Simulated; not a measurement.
# BaTiO3 (Barioperovskite): band gap by G0W0 on LDA

Wanted: the gap of BaTiO3 (Barioperovskite) with a many-body correction, and the time that it takes.

Program: an electronic-structure code. Level of theory: LDA, then G0W0 on it, plane waves, PAW. Results are calculated unless marked as measured.

**1. Set-up**

It takes space group Amm2 (No. 38, orthorhombic). Conventional cell: a = 3.986 Å, b = 5.674 Å, c = 5.690 Å, α = 90.00°, β = 90.00°, γ = 90.00°. Nearest to Ba lie 12 O at 2.77 to 2.92 Å. Nearest to Ti lie 6 O at 1.93 to 2.09 Å. Nearest to O lie 2 Ti at 2.00 Å and 4 Ba at 2.77 to 2.92 Å. Nearest to O lie 2 Ti at 1.93 to 2.09 Å and 4 Ba at 2.81 to 2.84 Å. Farther neighbours and most contacts between anions are not listed.

The cell and positions come from the Crystallography Open Database and are kept as given unless a step says otherwise. Spin-orbit coupling is left out unless a step names it.

The logs state that the PAW files were generated under PBE.

**2. The LDA band structure**

Levels along a band path and on the mesh show where this functional puts the band edges.

This step: DFT, LDA, plane waves, PAW; PAW set soft_1.

The input, input.yaml:

```yaml
crystal:
  lattice:
    - [3.9855, 0.0, 0.0]
    - [0.0, 2.8369, 2.84515]
    - [0.0, -2.8369, 2.84515]
  atoms:
    - { symbol: Ba, position: [0.0, 0.0, 0.0] }
    - { symbol: Ti, position: [0.5, 0.5124, 0.5124] }
    - { symbol: O, position: [0.0, 0.4874, 0.4874] }
    - { symbol: O, position: [0.5, 0.50524, 0.99184] }
    - { symbol: O, position: [0.5, 0.99184, 0.50524] }
kpoints:
  mp_grid: { grid: [6, 6, 6] }
  band_path:
    path:
      - [[0.0, 0.0, 0.0], [0.0, 0.5, 0.5], [0.0, 0.50144773, 0.49855227]]
      - [[0.0, 0.49855227, -0.49855227], [0.0, 0.0, 0.0], [0.5, 0.0, 0.0], [0.5, 0.49855227, -0.49855227]]
      - [[0.5, 0.50144773, 0.49855227], [0.5, 0.5, 0.5], [0.0, 0.5, 0.5]]
      - [[0.0, 0.0, 0.0], [0.0, 0.5, 0.0], [0.5, 0.5, 0.0], [0.5, 0.0, 0.0], [0.5, 0.5, 0.5]]
    npoints: 10
hamiltonian:
  xc: lda
  pseudopotentials: { kind: paw, paw: { folder: soft_1 }, xc_functional: pbe }
scf:
  occupations: { method: fermi_dirac, width: 0.02 }
  n_extra_bands: 5
output:
  eigenvalues: true
  write_density: true
  write_potential: true
  elf: true
  volumetric_format: npy
```

Run with:

```console
$ dft run input.yaml --threads 4 --pin off --max-ram 138240MiB --backend cuda --events-out ev --progress --plain --runs-dir out --devices 1 --max-vram 26GiB
```

Numbers of over 12 decimals in the logs are rounded to 6 here.

What it wrote:

```text
scf.n_extra_bands = 5 over 20 filled bands (N_el = 40.0): the run solves 25 bands
GPUs: using 1 of 1 available (devices: 1).
Engine: dft, x86_64-unknown-linux-gnu
Pseudopotentials: kind: paw
Pseudopotential: Ba, paw, valence charge 10, recommended cutoff 420 eV (normal), soft_1/Ba.paw
Pseudopotential: Ti, paw, valence charge 12, recommended cutoff 420 eV (normal), soft_1/Ti.paw
Pseudopotential: O, paw, valence charge 6, recommended cutoff 420 eV (normal), soft_1/O.paw
Functional definition: SPW92
  exchange = slater_x
  correlation = pw_c
device memory: the entry about to start is reckoned to put 1.8 GiB on a device that reports 44.8 GiB free (of which the cap on the GPU budget leaves the run 26.0 GiB)
GPU FFT provider: cuFFT
GPU libraries: cuBLAS 13.8.2, cuFFT 12.4.0, cuSOLVER 12.3.4
Crystal: 5 atoms, lattice volume = 64.337 Å³
Basis set: ecut = 420 eV, 1249 PW (Γ)
Bands: 25, of which v1, the nominal top of the filled ones, is band 20 counted from 1 (19 counted from 0)
Symmetry: 4 space group operations
Space group: Amm2 (ITA 38), of the structure as read, at distance tolerance 4.0e-5 Å
k-points: 52 of 216 (time reversal used)
Non-local potential: Ba, projectors of the file, l = 0: 3, l = 1: 2, l = 2: 2, l = 3: 2
Non-local potential: Ti, projectors of the file, l = 0: 3, l = 1: 2, l = 2: 3, l = 3: 1
Non-local potential: O, projectors of the file, l = 0: 2, l = 1: 2, l = 2: 1
PAW form: soft (Blöchl's): semilocal exchange-correlation on the pseudo side does not see the compensation charge
PAW frozen core: Ba, regenerated for the run's functional, and the local potential with it (the file was generated under x = pbe(κ = 0.804, μ = 0.219515), c = pbe(β = 0.066725))
PAW frozen core: Ti, regenerated for the run's functional, and the local potential with it (the file was generated under x = pbe(κ = 0.804, μ = 0.219515), c = pbe(β = 0.066725))
PAW frozen core: O, regenerated for the run's functional, and the local potential with it (the file was generated under x = pbe(κ = 0.804, μ = 0.219515), c = pbe(β = 0.066725))
PAW one-centre angular grid: Ba, 194 points (default); XC on 64 Gauss nodes
PAW one-centre angular grid: Ti, 590 points (default); XC on 64 Gauss nodes
PAW one-centre angular grid: O, 110 points (default); XC on 64 Gauss nodes
Initial density: superposition of atomic densities (chi_scale 0.1, normalization cell, long waves kept (reshape's long-wave potential 0.00 eV rms))
Initial wavefunctions: pseudopotential atomic-orbital guess
GPU buffer pool allocated for 19683 grid points (all kernels)
GPU transforms: local potential and band sums: pruned to the plane-wave sphere, on 27×27×27
Functional: x = slater, c = lda
SCF iter   1: F=—  HF=-9905.095976 eV  |F-HF|=—  |Δ(HF+E_count)|=         —  Δρ=5.70e-2  dr2=2.16e0  ethr=3.10e-3  ⟨swp⟩=8.8  Hψ=6813  notcnv=0
preconditioner: auto → Resta (q_TF=auto, 2.521 Å⁻¹)  ε∞=5.9  [insulator: Δε(μ)=2.146 eV  Ē_g=11.409 eV  σ=0.020 eV  W_gap=1.00  n_scr=18 (ndim 8)  ℏωp=25.4 eV  f_vac=0.000  D(μ)=0.00/eV (n_scr^D=0)  ε∞_Penn≈5.9]
SCF iter   2: F=—  HF=-9904.675393 eV  |F-HF|=—  |Δ(HF+E_count)|=   4.21e-1  Δρ=2.54e-2  dr2=6.39e-1  ethr=3.10e-3  ⟨swp⟩=2.2  Hψ=2389  notcnv=0  defer=52
SCF iter   3: F=—  HF=-9904.556821 eV  |F-HF|=—  |Δ(HF+E_count)|=   1.19e-1  Δρ=7.94e-3  dr2=6.93e-2  ethr=1.60e-3  ⟨swp⟩=2.2  Hψ=2110  notcnv=0  defer=52
SCF iter   4: F=—  HF=-9904.536542 eV  |F-HF|=—  |Δ(HF+E_count)|=   2.03e-2  Δρ=1.80e-3  dr2=1.75e-3  ethr=1.73e-4  ⟨swp⟩=2.1  Hψ=2511  notcnv=0  defer=52
SCF iter   5: F=—  HF=-9904.536518 eV  |F-HF|=—  |Δ(HF+E_count)|=   2.44e-5  Δρ=3.26e-4  dr2=6.79e-5  ethr=4.36e-6  ⟨swp⟩=2.6  Hψ=2463  notcnv=0  defer=52
SCF iter   6: F=—  HF=-9904.536710 eV  |F-HF|=—  |Δ(HF+E_count)|=   1.92e-4  Δρ=6.09e-5  dr2=2.32e-6  ethr=1.70e-7  ⟨swp⟩=2.1  Hψ=1869  notcnv=0  defer=52
SCF iter   7: F=-9904.536710 eV  HF=-9904.536710 eV  |F-HF|=3.60e-8  |Δ(HF+E_count)|=   2.57e-7  Δρ=1.16e-5  dr2=6.72e-8  ethr=2.50e-10  ⟨swp⟩=7.8  Hψ=5280  notcnv=0
SCF 1 converged in 7 iterations: F = -9904.536710 eV  dr2 = 6.72e-8
  greatest PAW one-centre occupation: 0.998 electrons in one spin orbital (limit 2), on the Ti atom at site 1 (counted from 0), in its partial waves of l = 0
device memory: the entry about to start is reckoned to put 2.7 GiB on a device that reports 44.8 GiB free (of which the cap on the GPU budget leaves the run 26.0 GiB)
NSCF: frozen V_eff on 114 k-points, pencils in batches of 32, up to order 112
SCF converged after 7 iterations
Free energy (F): -9904.536710 eV
Harris-Foulkes:  -9904.536710 eV  (|F-HF|=3.60e-8)
Internal energy: -9904.536710 eV  (E = F + TS)
E sigma→0 (E₀):  -9904.536710 eV
Fermi energy:    10.770295 eV
--- Per-component energies (eV) ---
  E_band       = -153.116848
  E_kinetic    = 940.984610
  E_local      = -2186.953609  (includes V_loc(G=0)·N_el)
  E_nonlocal   = 320.224531
  E_hartree    = 834.116640
  E_xc         = -525.730665
  E_vxc        = -548.850929  (∫ρ·V_xc dr)
  E_paw        = -6472.822772  (= ΣΔE_a)
  E_vpaw       = -346.763383  (= ΣTr[D̂ρ^β])
  E_aug_tail   = 0.002247  (compensation charges beyond the density's cutoff)
  E_ewald      = -2815.256928
  E_core_change = 0.899235  (= ΣΔE_core)
  E_smearing   = -0.000000  (= −TS)
  E_closure    = -0.000000  (closes the sum)
  Σ components = -9904.536710   (vs F -9904.536710, Δ=0.00e0)
--- Band table (eV; the first three rows and the last of 52) ---
  k-point 0: bands = [... 16 lower, 8.7177, 9.5266, 9.6368, 9.6826, 11.6709, 11.7342, 11.8982, 13.9526, ... 1 higher]
  k-point 1: bands = [... 16 lower, 8.5599, 9.0641, 9.3879, 9.5117, 11.7922, 12.1990, 12.2725, 13.9871, ... 1 higher]
  k-point 2: bands = [... 16 lower, 8.2074, 8.3040, 9.1579, 9.2498, 11.8655, 13.0100, 13.0526, 13.9866, ... 1 higher]
  k-point 51: bands = [... 16 lower, 7.5047, 9.7928, 9.8316, 9.8414, 14.0257, 14.0672, 14.0786, 16.5051, ... 1 higher]
```

Wall time 7.5 s (1 × NVIDIA H100 80GB HBM3 (shared by 3 runs) with 4 threads of AMD EPYC 7R13 (Zen 3), shared host); peak memory 0.93 GiB; 4.3 s of CPU time.

This step gave:

```yaml
filled_bands: 20
gap: 1.830 eV
valence_top_at: A_0
conduction_bottom_at: Γ
least_direct_gap: 1.988 eV
```

Over mesh and path the gap is 1.830 eV, from k = (0.500, 0.499, -0.499) to k = Γ. The least direct gap found is 1.988 eV, at k = Γ.

The electronic bands at the labelled points (eV, zero at the top of the highest nominally filled band):

```
     point  band 17  band 18  band 19  band 20  band 21  band 22  band 23  band 24
         Γ    -1.12    -0.31    -0.20    -0.16     1.83     1.89     2.06     4.11
   halfway    -1.49    -1.01    -0.99    -0.47     2.84     2.86     3.11     4.70
         Y    -1.64    -0.87    -0.83    -0.10     3.56     3.62     3.97     4.98
   halfway    -1.64    -0.87    -0.83    -0.10     3.56     3.62     3.97     4.98
        C0    -1.64    -0.87    -0.83    -0.10     3.56     3.62     3.97     4.98
jump to Σ0    -1.64    -0.87    -0.83    -0.10     3.56     3.62     3.97     4.98
   halfway    -1.44    -1.05    -0.96    -0.49     2.71     2.97     3.10     4.70
         Γ    -1.12    -0.31    -0.20    -0.16     1.83     1.89     2.06     4.11
   halfway    -1.56    -1.20    -0.49    -0.49     1.93     2.75     2.80     4.11
         Z    -1.82    -1.73    -0.79    -0.74     2.01     3.52     3.60     4.09
   halfway    -2.17    -0.92    -0.59    -0.52     3.32     3.74     3.82     5.94
        A0    -2.34    -0.05    -0.01     0.00     4.18     4.23     4.24     6.66
jump to E0    -2.34    -0.05    -0.01     0.00     4.18     4.23     4.24     6.66
   halfway    -2.34    -0.05    -0.01     0.00     4.18     4.23     4.24     6.66
         T    -2.34    -0.05    -0.01     0.00     4.18     4.23     4.24     6.66
   halfway    -2.37    -0.52    -0.50    -0.07     3.84     3.87     4.10     6.27
         Y    -1.64    -0.87    -0.83    -0.10     3.56     3.62     3.97     4.98
 jump to Γ    -1.12    -0.31    -0.20    -0.16     1.83     1.89     2.06     4.11
   halfway    -1.45    -1.22    -0.57    -0.47     1.99     2.78     2.83     4.15
         S    -1.85    -1.68    -0.78    -0.70     2.06     3.55     3.57     4.14
   halfway    -1.35    -1.34    -1.01    -0.48     2.82     3.56     3.66     4.74
         R    -1.70    -0.85    -0.84    -0.05     3.58     3.59     3.98     4.84
   halfway    -1.38    -1.36    -1.06    -0.48     2.83     3.57     3.69     4.70
         Z    -1.82    -1.73    -0.79    -0.74     2.01     3.52     3.60     4.09
   halfway    -2.17    -0.92    -0.56    -0.52     3.34     3.77     3.79     5.94
         T    -2.34    -0.05    -0.01     0.00     4.18     4.23     4.24     6.66
```

Valence density in the ac plane of the conventional cell at fractional y = 0.000, with atoms of Ba and Ti and O within 0.2 Å of it. It is the smooth field of the valence electrons, not physical close to the nuclei.

Ten steps, logarithmic in the rise over the least value, from '0' (0 e/Å³) to '9' (11 e/Å³), each cell a mean:
```
44542100013554
55542100013455
54421000012345
33211111111223
11100111110111
11111122211111
33212355531223
65434688753346
87545899974468
98645899974578
87534688753468
65422355432345
33211122211123
21100111100111
22110001000122
44321000001234
55431000012455
45542100013555
34543100013554
```
Columns run along a (4.0 Å), rows up along c (5.7 Å), edges of the conventional cell, whose origin can differ from the input's. Atoms in or near the plane, at fractional coordinates: Ba at (0.00, 0.00), Ti at (0.50, 0.51), O at (0.00, 0.49).

ELF in the ac plane of the conventional cell at fractional y = 0.000, with atoms of Ba and Ti and O within 0.2 Å of it. It is the smooth field of the valence electrons, not physical close to the nuclei.

Ten even steps from '0' (0.01) to '9' (0.86), each cell a mean:
```
03896100038961
68984000016997
99851000002799
76410000000257
21000000000011
22100001000012
76410244310257
99722688741489
78834787862688
47844787862686
78842588742698
99731245311589
65410001000246
11100000000011
43200000000123
98731000001578
89973000015898
25995100027973
02797200048950
```
Columns run along a (4.0 Å), rows up along c (5.7 Å), edges of the conventional cell, whose origin can differ from the input's. Atoms in or near the plane, at fractional coordinates: Ba at (0.00, 0.00), Ti at (0.50, 0.51), O at (0.00, 0.49).

[end of part 1 of 2]

[Paths, hosts, dates, memory and timing lines, banners, echoed tables and standing remarks are left out of the program output.]

[Logs are printed without paths, hosts, clocks, repeated set-up lines and the standing remarks that a program may print on its own settings, such as how far it seeks lower states.]

[Runs of the session that timed out or met a known fault of the program may be left out.]

[Cells called generated may have been cut or substituted from an entry of the Crystallography Open Database or the Materials Project.]

[Hosts, paths, dates, database ids (printed as entryN), source tags and the programs' standing remarks are cut or masked in the printed files.]

[Where an RPA ε∞ is given, it is that of the G0W0 mesh and is not shown converged in it. Names of k-points follow the symmetry that the program found, which can be lower than the space group named. Band edges on a path are those of the sampled points; other points can move an edge, and change direct to indirect where valleys lie close.]

[Hybrid gaps are those of their k-mesh and are not shown converged in it.]
